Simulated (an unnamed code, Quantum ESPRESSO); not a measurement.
# 1T-SnS2, 1 layer, rectangular cell: the gap along the path at a withheld member of a series

**Set-up.** Quantum ESPRESSO 7.5, PBE, GBRV ultrasoft. Cell and atoms are first relaxed; each strained cell is then held, the other axis too, and the atoms relax in it. A periodic run with 15 Å of vacuum in the starting cell gives the vacuum levels, and bands follow along a path. The series steps strain along the second axis.

```
strain along the second axis  gap along the path (eV)
                        -4 %                    1.257
                        -3 %                    1.355
                        -2 %                    1.450
                        -1 %                    1.515
                         1 %                    1.515
                         2 %                    1.481
                         3 %                    1.447
                         4 %                    1.415
```

**Question.** What is the gap along the path at 0 %?

**Worked estimate.** The rows at -1 % and 1 % give a slope of (1.515 − (1.515))/(1 − (−1)) = 0, so a straight line gives 1.515 eV. A parabola through these and the row at -2 % gives 1.537 eV.

**Check.** 1.550 eV. The line misses by −0.035 and the parabola by −0.013 eV. The parabola does better.

Caveats: Semilocal gaps are too small; the 1×1 cell can't ripple over many cells under compression as a free sheet would. No spin-orbit coupling.

Wall times in the study that this comes from, which may hold more runs than are used here (PBE, SnS2, 6 atoms), all on 4 MPI ranks of Arm Neoverse V1, shared host:

| program | run | k-mesh | cutoff | runs | wall time |
| --- | --- | --- | --- | --- | --- |
| Quantum ESPRESSO's pw.x | relaxation of atoms | 8×4×1 | 50 Ry | 9 | 65 s to 7.3 min each |
| Quantum ESPRESSO's pw.x | SCF | 8×4×1 | 40 Ry | 9 | 44 to 61 s each |
| Quantum ESPRESSO's pp.x | post-processing | – | – | 9 | 1.1 to 1.2 s each |
| Quantum ESPRESSO's pw.x | bands at fixed density | – | 40 Ry | 9 | 1.7 to 2.1 min each |

Each time is that of one step. Some steps read the files of earlier runs, which need not all be listed here.

[Logs are printed without paths, hosts, clocks, repeated set-up lines and the standing remarks that a program may print on its own settings, such as how far it seeks lower states.]
